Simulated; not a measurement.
# Quasiparticle gap of Na2CaMgP2O8 (P-3m1)

Aim: the quasiparticle gap of Na2CaMgP2O8 (P-3m1), starting from HSE06.

Method: HSE06, then G0W0 on it, plane waves, PAW, in the unnamed code.

### 1. The starting structure

It takes space group P-3m1 (No. 164, trigonal). Conventional cell: a = 5.309 Å, b = 5.309 Å, c = 7.237 Å, α = 90.00°, β = 90.00°, γ = 120.00°. Na has 7 O at 2.06 to 2.66 Å nearest. Nearest to Ca lie 6 O at 2.30 Å. Nearest to Mg lie 6 O at 2.54 Å. Nearest to P lie 4 O at 1.50 to 1.56 Å. Nearest to O lie 1 P at 1.50 Å and 1 Na at 2.06 Å. O has 1 P at 1.56 Å and 1 Ca at 2.30 Å and 1 Mg at 2.54 Å and 2 Na at 2.66 Å nearest. Farther neighbours and most contacts between anions are not listed.

Geometry: measured cell, ions relaxed with LDA. The runs that relaxed it are not among those shown. The default PAW set here is soft_2. Its files were made with PBE.

### 2. The starting point: HSE06

HSE06 mixes in a quarter of exact exchange at short range.

This step: DFT, HSE06, plane waves, PAW.

Contents of input.yaml:

```yaml
crystal:
  lattice:
    - [5.309, 0.0, 0.0]
    - [-2.6545, 4.5977288687, 0.0]
    - [0.0, 0.0, 7.237]
  atoms:
    - { symbol: Na, position: [0.3333333333, 0.6666666667, 0.7042996018] }
    - { symbol: Na, position: [0.6666666667, 0.3333333333, 0.2957003982] }
    - { symbol: Ca, position: [0.0, 0.0, 0.5] }
    - { symbol: Mg, position: [0.0, 0.0, 0.0] }
    - { symbol: P, position: [0.3333333333, 0.6666666667, 0.1970762484] }
    - { symbol: P, position: [0.6666666667, 0.3333333333, 0.8029237516] }
    - { symbol: O, position: [0.3333333333, 0.6666666667, -0.0106699007] }
    - { symbol: O, position: [0.6666666667, 0.3333333333, 1.0106699007] }
    - { symbol: O, position: [0.174395379, 0.825604621, 0.271664958] }
    - { symbol: O, position: [0.174395379, 0.3487907579, 0.271664958] }
    - { symbol: O, position: [0.6512092421, 0.825604621, 0.271664958] }
    - { symbol: O, position: [0.825604621, 0.174395379, 0.728335042] }
    - { symbol: O, position: [0.3487907579, 0.174395379, 0.728335042] }
    - { symbol: O, position: [0.825604621, 0.6512092421, 0.728335042] }
kpoints:
  mp_grid: { grid: [6, 6, 2] }
  band_path:
    path:
      - [0.0, 0.0, 0.0]
      - [0.5, 0.0, 0.0]
      - [0.33333333, 0.33333333, 0.0]
      - [0.0, 0.0, 0.5]
      - [0.5, 0.0, 0.5]
      - [0.33333333, 0.33333333, 0.5]
      - [0.15, 0.0, 0.0]
    npoints: 1
hamiltonian:
  xc: hse06
scf:
  occupations: { method: fixed }
  n_extra_bands: 8
output:
  eigenvalues: true
```

On the command line:

```
$ dft run input.yaml --threads 3 --pin off --max-ram 92160MiB --backend cuda --events-out ev --progress --plain --runs-dir out --devices 1 --max-vram 13GiB  # rebuilt from the run's record
```

Numbers of over 12 decimals in the logs are rounded to 6 here.

The program printed:

```text
scf.n_extra_bands = 8 over 48 filled bands (N_el = 96.0): the run solves 56 bands
GPUs: using 1 of 1 available (devices: 1).
Engine: dft, x86_64-unknown-linux-gnu
Pseudopotentials: kind: paw
Pseudopotential: Na, paw, valence charge 9, recommended cutoff 420 eV (normal), Na.paw
Pseudopotential: Ca, paw, valence charge 10, recommended cutoff 420 eV (normal), Ca.paw
Pseudopotential: Mg, paw, valence charge 10, recommended cutoff 420 eV (normal), Mg.paw
Pseudopotential: P, paw, valence charge 5, recommended cutoff 420 eV (normal), P.paw
Pseudopotential: O, paw, valence charge 6, recommended cutoff 420 eV (normal), O.paw
Functional definition: HSE06
  parameter a = 0.25
  parameter omega = 0.11/bohr
  exchange = pbe_x - a*pbe_x_sr(omega) + a*exact_x_sr(omega)
  correlation = pbe_c
davidson cushion auto → on  (no smearing: the cushion is to keep the highest requested band from converging to the state above it; pin scf.eigensolver.cushion to override)
device memory: the entry about to start is reckoned to put 3.0 GiB on a device that reports 64.4 GiB free (of which the cap on the GPU budget leaves the run 13.0 GiB)
GPU FFT provider: cuFFT
GPU libraries: cuBLAS 13.8.2, cuFFT 12.4.0, cuSOLVER 12.3.4
Crystal: 14 atoms, lattice volume = 176.650 Å³
Basis set: ecut = 420 eV, 3439 PW (Γ)
Bands: 56, of which v1, the nominal top of the filled ones, is band 48 counted from 1 (47 counted from 0)
Symmetry: 12 space group operations
Space group: P-3m1 (ITA 164), of the structure as read, at distance tolerance 5.6e-5 Å
k-points: 14 of 72
Non-local potential: Na, projectors of the file, l = 0: 3, l = 1: 2, l = 2: 1
Non-local potential: Ca, projectors of the file, l = 0: 3, l = 1: 2, l = 2: 2
Non-local potential: Mg, projectors of the file, l = 0: 3, l = 1: 2, l = 2: 1
Non-local potential: P, projectors of the file, l = 0: 2, l = 1: 2, l = 2: 2
Non-local potential: O, projectors of the file, l = 0: 2, l = 1: 2, l = 2: 1
PAW form: soft (Blöchl's): semilocal exchange-correlation on the pseudo side does not see the compensation charge
PAW frozen core: Na, regenerated for the run's functional, and the local potential with it (the file was generated under x = pbe(κ = 0.804, μ = 0.219515), c = pbe(β = 0.066725))
PAW frozen core: Ca, regenerated for the run's functional, and the local potential with it (the file was generated under x = pbe(κ = 0.804, μ = 0.219515), c = pbe(β = 0.066725))
PAW frozen core: Mg, regenerated for the run's functional, and the local potential with it (the file was generated under x = pbe(κ = 0.804, μ = 0.219515), c = pbe(β = 0.066725))
PAW frozen core: P, regenerated for the run's functional, and the local potential with it (the file was generated under x = pbe(κ = 0.804, μ = 0.219515), c = pbe(β = 0.066725))
PAW frozen core: O, regenerated for the run's functional, and the local potential with it (the file was generated under x = pbe(κ = 0.804, μ = 0.219515), c = pbe(β = 0.066725))
PAW one-centre angular grid: Na, 110 points (default); XC on 96 Gauss nodes
PAW one-centre angular grid: Ca, 110 points (default); XC on 64 Gauss nodes
PAW one-centre angular grid: Mg, 110 points (default); XC on 96 Gauss nodes
PAW one-centre angular grid: P, 110 points (default); XC on 64 Gauss nodes
PAW one-centre angular grid: O, 110 points (default); XC on 96 Gauss nodes
Initial density: superposition of atomic densities (neutral atoms: chi_scale 0, normalization atom), corrected by the library's trained network
Initial wavefunctions: pseudopotential atomic-orbital guess
GPU buffer pool allocated for 64800 grid points (all kernels)
GPU transforms: local potential and band sums: pruned to the plane-wave sphere, on 36×36×50
Functional: x = pbe(κ = 0.804, μ = 0.219515), c = pbe(β = 0.066725), warm-up for x = pbe(κ = 0.804, μ = 0.219515) + 0.25 (exact − pbe) at short range (hse, ω = 0.207870 Å⁻¹), c = pbe(β = 0.066725); HSE06 as pw.x's `hse` composes it (authors' and Libxc's form: `xc: wpbeh`)
SCF iter   1: F=—  HF=-12777.374291 eV  |F-HF|=—  |Δ(HF+E_count)|=         —  Δρ=2.08e-3  dr2=1.32e-2  ethr=1.77e-3  ⟨swp⟩=10.6  Hψ=4096  notcnv=0
preconditioner: auto → none  [insulator: Δε(μ)=3.240 eV  Ē_g=16.612 eV  n_scr=40 (ndim 8)  ℏωp=25.3 eV  f_vac=0.067]
SCF iter   2: F=—  HF=-12777.375737 eV  |F-HF|=—  |Δ(HF+E_count)|=   1.45e-3  Δρ=1.24e-3  dr2=1.91e-3  ethr=1.38e-5  ⟨swp⟩=5.4  Hψ=2516  notcnv=0  defer=3
SCF iter   3: F=-12777.376457 eV  HF=-12777.376134 eV  |F-HF|=3.23e-4  |Δ(HF+E_count)|=   3.97e-4  Δρ=5.82e-4  dr2=3.51e-4  ethr=1.99e-6  ⟨swp⟩=4.1  Hψ=2179  notcnv=0
SCF 1 stopped early in 3 iterations: F = -12777.376457 eV  dr2 = 3.51e-4
  greatest PAW one-centre occupation: 1.000 electrons in one spin orbital (limit 2), on the Mg atom at site 3 (counted from 0), in its partial waves of l = 0
device memory: the entry about to start is reckoned to put 3.8 GiB (of the 3.8 GiB reckoned in all, the device holds 0.1 GiB already) on a device that reports 65.4 GiB free (of which the cap on the GPU budget leaves the run 12.9 GiB)
GPU FFT provider: cuFFT
GPU libraries: cuBLAS 13.8.2, cuFFT 12.4.0, cuSOLVER 12.3.4
Initial density: handed on by an earlier stage of this run
Initial wavefunctions: those handed on with the density
GPU buffer pool allocated for 64800 grid points (all kernels)
GPU transforms: local potential and band sums: pruned to the plane-wave sphere, on 36×36×50
Functional: x = pbe(κ = 0.804, μ = 0.219515) + 0.25 (exact − pbe) at short range (hse, ω = 0.207870 Å⁻¹), c = pbe(β = 0.066725); HSE06 as pw.x's `hse` composes it (authors' and Libxc's form: `xc: wpbeh`)
Exchange kernel: α = 0.2500, screened, ω = 0.2079 Å⁻¹, Wigner–Seitz truncation, v(0) = 1038.6845 eV·Å³, q-mesh 6×6×2, nearest image of the exchange supercell L = 14.47 Å, pair-density grid 25×25×36, without the augmentation charges, whose exchange is taken in its separable form by FFT convolution over the k-point mesh (sized by the pseudopotential files, 32×32×50 at the most), smooth part of the exact exchange by density-matrix convolution in up to 6.25 GiB of GPU memory as planned if the GPU has room (build and FFT work areas not counted)
Frozen-core exchange: fock
SCF iter   1: F=—  HF=-12778.734313 eV  |F-HF|=—  |Δ(HF+E_count)|=         —  Δρ=7.98e-3  dr2=9.82e-2  ethr=3.65e-6  ⟨swp⟩=9.3  Hψ=4036  notcnv=0
preconditioner: auto → none  [insulator: Δε(μ)=4.922 eV  Ē_g=19.345 eV  n_scr=40 (ndim 8)  ℏωp=25.3 eV  f_vac=0.071]
SCF iter   2: F=—  HF=-12778.700100 eV  |F-HF|=—  |Δ(HF+E_count)|=   3.42e-2  Δρ=4.39e-3  dr2=1.42e-2  ethr=3.65e-6  ⟨swp⟩=5.0  Hψ=3111  notcnv=0
SCF iter   3: F=—  HF=-12778.729846 eV  |F-HF|=—  |Δ(HF+E_count)|=   2.97e-2  Δρ=2.05e-3  dr2=6.24e-3  ethr=3.65e-6  ⟨swp⟩=5.0  Hψ=2492  notcnv=0
iter 4 solved again at ethr=2.02e-7 eV; its pass at ethr=3.65e-6 eV (dr2=1.94e-4 eV) is discarded
SCF iter   4: F=—  HF=-12778.727768 eV  |F-HF|=—  |Δ(HF+E_count)|=   2.08e-3  Δρ=4.21e-4  dr2=2.73e-4  ethr=2.02e-7  ⟨swp⟩=2.9  Hψ=3913  notcnv=0
SCF iter   5: F=—  HF=-12778.728524 eV  |F-HF|=—  |Δ(HF+E_count)|=   7.56e-4  Δρ=3.69e-4  dr2=2.21e-4  ethr=2.02e-7  ⟨swp⟩=5.7  Hψ=2374  notcnv=0  defer=4
SCF iter   6: F=-12778.728438 eV  HF=-12778.728463 eV  |F-HF|=2.51e-5  |Δ(HF+E_count)|=   6.10e-5  Δρ=1.26e-4  dr2=3.18e-5  ethr=2.02e-7  ⟨swp⟩=3.9  Hψ=2280  notcnv=0
SCF 2 stopped early in 6 iterations: F = -12778.728438 eV  dr2 = 3.18e-5
hybrid outer 1: dexx = +3.724e-2 eV, tail = 1.49e-4 eV
GPU FFT provider: cuFFT
GPU libraries: cuBLAS 13.8.2, cuFFT 12.4.0, cuSOLVER 12.3.4
GPU buffer pool allocated for 64800 grid points (all kernels)
GPU transforms: local potential and band sums: pruned to the plane-wave sphere, on 36×36×50
Exchange kernel: α = 0.2500, screened, ω = 0.2079 Å⁻¹, Wigner–Seitz truncation, v(0) = 1038.6845 eV·Å³, q-mesh 6×6×2, nearest image of the exchange supercell L = 14.47 Å, pair-density grid 25×25×36, without the augmentation charges, whose exchange is taken in its separable form by FFT convolution over the k-point mesh (sized by the pseudopotential files, 32×32×50 at the most), smooth part of the exact exchange by density-matrix convolution in up to 6.25 GiB of GPU memory as planned if the GPU has room (build and FFT work areas not counted)
Frozen-core exchange: fock
SCF iter   1: F=—  HF=-12778.728491 eV  |F-HF|=—  |Δ(HF+E_count)|=         —  Δρ=7.63e-5  dr2=4.64e-6  ethr=7.75e-7  ⟨swp⟩=5.3  Hψ=1868  notcnv=0
preconditioner: auto → none  [insulator: Δε(μ)=4.862 eV  Ē_g=19.241 eV  n_scr=40 (ndim 8)  ℏωp=25.3 eV  f_vac=0.078]
SCF iter   2: F=—  HF=-12778.728492 eV  |F-HF|=—  |Δ(HF+E_count)|=   6.18e-7  Δρ=2.50e-5  dr2=8.88e-7  ethr=4.39e-9  ⟨swp⟩=4.9  Hψ=2803  notcnv=0  defer=1
SCF iter   3: F=—  HF=-12778.728494 eV  |F-HF|=—  |Δ(HF+E_count)|=   2.36e-6  Δρ=2.49e-5  dr2=9.17e-7  ethr=6.62e-10  ⟨swp⟩=6.9  Hψ=2578  notcnv=0  defer=9
iter 4 solved again at ethr=1.99e-11 eV; its pass at ethr=6.62e-10 eV (dr2=1.91e-8 eV) is discarded
SCF iter   4: F=-12778.728494 eV  HF=-12778.728494 eV  |F-HF|=1.43e-8  |Δ(HF+E_count)|=   2.84e-7  Δρ=4.19e-6  dr2=1.97e-8  ethr=1.99e-11  ⟨swp⟩=3.4  Hψ=4094  notcnv=0
SCF 3 converged in 4 iterations: F = -12778.728494 eV  dr2 = 1.97e-8
hybrid outer 2: dexx = +2.522e-6 eV, tail = 7.46e-8 eV, Δε = 2.37e-3 eV (about 7.23e-5 eV left of the loop's levels)
the search or the solves at the SCF's close seem to have found levels that the self-consistency loop had missed (the run counts 4). By its estimate they hold under 1e-12 electrons; where the run keeps them, the occupations were computed again with them
device memory: the entry about to start is reckoned to put 1.1 GiB on a device that reports 51.8 GiB free (of which the cap on the GPU budget leaves the run 13.0 GiB)
NSCF: frozen V_eff on 7 k-points
hybrid SCF converged: 2 outer / 10 inner (+3 warm-up), last move |dexx| = 2.52e-6 eV, tail = 7.46e-8 eV
Stability not checked: this state was not tested for a lower state beside it, because the functional holds exact exchange (a hybrid, or Hartree-Fock), whose exchange loop this test does not read (fock_operator; see scf.lower_state_search)
Free energy (F): -12778.728494 eV
Frozen-core exchange: fock
Harris-Foulkes:  -12778.728494 eV  (|F-HF|=1.43e-8)
Internal energy: -12778.728494 eV  (E = F + TS)
E sigma→0 (E₀):  -12778.728494 eV
Fermi energy:    3.550594 eV
--- Per-component energies (eV) ---
  E_band       = -1236.466645
  E_kinetic    = 2186.906471
  E_local      = -7867.279705  (includes V_loc(G=0)·N_el)
  E_nonlocal   = 823.535725
  E_hartree    = 2764.334371
  E_xc         = -778.612959
  E_vxc        = -954.853970  (∫ρ·V_xc dr)
  E_exx        = -341.667464  (= α·E_x^exact, valence–valence)
  E_paw        = -3935.872320  (= ΣΔE_a)
  E_vpaw       = -270.127387  (= ΣTr[D̂ρ^β])
  E_aug_tail   = 0.019719  (compensation charges beyond the density's cutoff)
  E_ewald      = -5629.472820
  E_core_change = -0.619514  (= ΣΔE_core)
  E_smearing   = -0.000000  (= −TS)
  E_closure    = -0.000000  (closes the sum)
  Σ components = -12778.728494   (vs F -12778.728494, Δ=0.00e0)
--- Band table (eV; the first three rows and the last of 14) ---
  k-point 0: bands = [... 44 lower, 3.4137, 3.4765, 3.5216, 3.5216, 8.4135, 10.9181, 12.0089, 12.0089, ... 4 higher]
  k-point 1: bands = [... 44 lower, 3.4263, 3.4638, 3.4835, 3.4835, 9.4724, 9.7546, 11.8346, 11.8346, ... 4 higher]
  k-point 2: bands = [... 44 lower, 3.2521, 3.3128, 3.4026, 3.5506, 8.7503, 11.0891, 11.7851, 12.1671, ... 4 higher]
  k-point 13: bands = [... 44 lower, 3.1701, 3.1909, 3.1909, 3.2542, 10.8067, 11.2512, 11.2512, 12.1676, ... 4 higher]
```

It took 48 s on 1 × NVIDIA H100 80GB HBM3 (shared by 6 runs) with 3 threads of AMD EPYC 7R13 (Zen 3), shared host; peak memory 1.8 GiB; 81 s of CPU time.

Reading the cycles: dr2 is the Hartree energy of the density residual (eV), the measure of convergence; HF is the Harris–Foulkes estimate of the energy, which meets the free energy F at convergence.

Numbers from this step:

```
gap                     : 4.862 eV
valence top at          : k = (0.150, 0.000, 0.000)
conduction bottom at    : Γ
least direct gap        : 4.892 eV
exact-exchange fraction : 0.25
```

Over mesh and listed points the gap is 4.862 eV, from k = (0.150, 0.000, 0.000) to k = Γ. The least direct gap found is 4.892 eV, at k = Γ.

[end of part 1 of 2]

[Paths, hosts, dates, memory and timing lines, banners, echoed tables and standing remarks are left out of the program output.]

[Logs are printed without paths, hosts, clocks, repeated set-up lines and the standing remarks that a program may print on its own settings, such as how far it seeks lower states.]

[Runs of the session that timed out or met a known fault of the program may be left out.]

[Cells called generated may have been cut or substituted from an entry of the Crystallography Open Database or the Materials Project.]

[Hosts, paths, dates, database ids (printed as entryN), source tags and the programs' standing remarks are cut or masked in the printed files.]

[Where an RPA ε∞ is given, it is that of the G0W0 mesh and is not shown converged in it. Names of k-points follow the symmetry that the program found, which can be lower than the space group named. Band edges on a path are those of the sampled points; other points can move an edge, and change direct to indirect where valleys lie close.]

[Hybrid gaps are those of their k-mesh and are not shown converged in it.]
